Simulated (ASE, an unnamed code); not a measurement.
**What do other settings change for random hcp alloy of Hf and Zr (288 atoms)?**

The cell holds 288 atoms: 216 Hf and 72 Zr. Its edges and angles: a = 19.226 Å, b = 19.226 Å, c = 20.300 Å, α = 90.0°, β = 90.0°, γ = 120.0°. It derives from Hf (hcp) and Zr, repeated 6×6×4. Hcp Hf, 6 x 6 x 4 conventional cells, 72 of 288 Hf sites given to Zr at random (x = 0.250), lattice by Vegard's rule (a = 3.204 Å, c = 5.075 Å); not relaxed, displaced by a Gaussian of 0.02 Å.

Geometry: as in the input.

Reference run: Kohn-Sham DFT, PBE, PAW (set soft_2), plane waves (unnamed code), cutoff 420 eV, Γ point, methfessel-paxton smearing of 0.15 eV.

```
r.m.s. force component                           : 0.1701 eV/Å
pressure                                         : 0.9309 GPa
spacing of highest filled and lowest empty level : 0.0017 eV
SCF cycles                                       : 12
time                                             : 21 s on 1 × NVIDIA GB200 with 32 threads of Arm Neoverse V2, shared host
```

Q: Estimate how much each variant changes the results, and its time and memory.
- functional revPBE
- accuracy low
- cutoff 600 eV
- functional LDA
- cutoff 300 eV
- dispersion D3(BJ)+ATM

Each row is set against the plane-wave reference (Kohn-Sham DFT, PBE, PAW (set soft_2), plane waves; r.m.s. force component 0.170 eV/Å). Energies are set beside the reference only for runs with its functional, potentials and electron count. The program adds a Pulay correction for the finite basis to its stress, so pressure follows the cutoff otherwise than in a code without one. Times are for 1 × NVIDIA GB200 with 32 threads of Arm Neoverse V2, shared host. The reference's time includes grids, which some other runs skip.

```
                  run  Δ force, r.m.s. (meV/Å)  share of r.m.s. force (%)  Δ energy (meV/atom)  Δ pressure (GPa)  cycles  time  host memory (GiB)  planned on the GPU (GiB)
            reference                        -                          -                    -                 -      12  21 s                6.2                        47
    functional revPBE                     5.82                       3.42                    -              1.99      11  15 s                6.4                        47
         accuracy low                        0                          0                    0                 0      12  17 s                6.4                        47
        cutoff 600 eV                    0.103                     0.0604               -0.970           -0.0051      10  22 s                9.5                        75
       functional LDA                     27.2                       16.0                    -             -8.07      11  16 s                6.2                        47
        cutoff 300 eV                     3.14                       1.85                 68.1             0.116      11  10 s                4.5                        31
dispersion D3(BJ)+ATM                     2.02                       1.19                    -             -2.98      12  17 s                6.3                        47
```

Accuracy low had no effect here: forces stay within 0.002 meV/Å and the energy within 0.002 meV/atom. Among the changes of functional, dispersion, potentials or spin set against this reference, functional LDA moves the forces most, by 27 meV/Å r.m.s. (16 %). Among numerical settings that move the forces the force difference runs from 0.10 meV/Å (cutoff 600 eV) to 3.1 meV/Å (cutoff 300 eV). 

[Logs are printed without paths, hosts, clocks, repeated set-up lines and the standing remarks that a program may print on its own settings, such as how far it seeks lower states.]

[Hosts, paths, dates, database ids (printed as entryN), source tags and the programs' standing remarks are cut or masked in the printed files.]
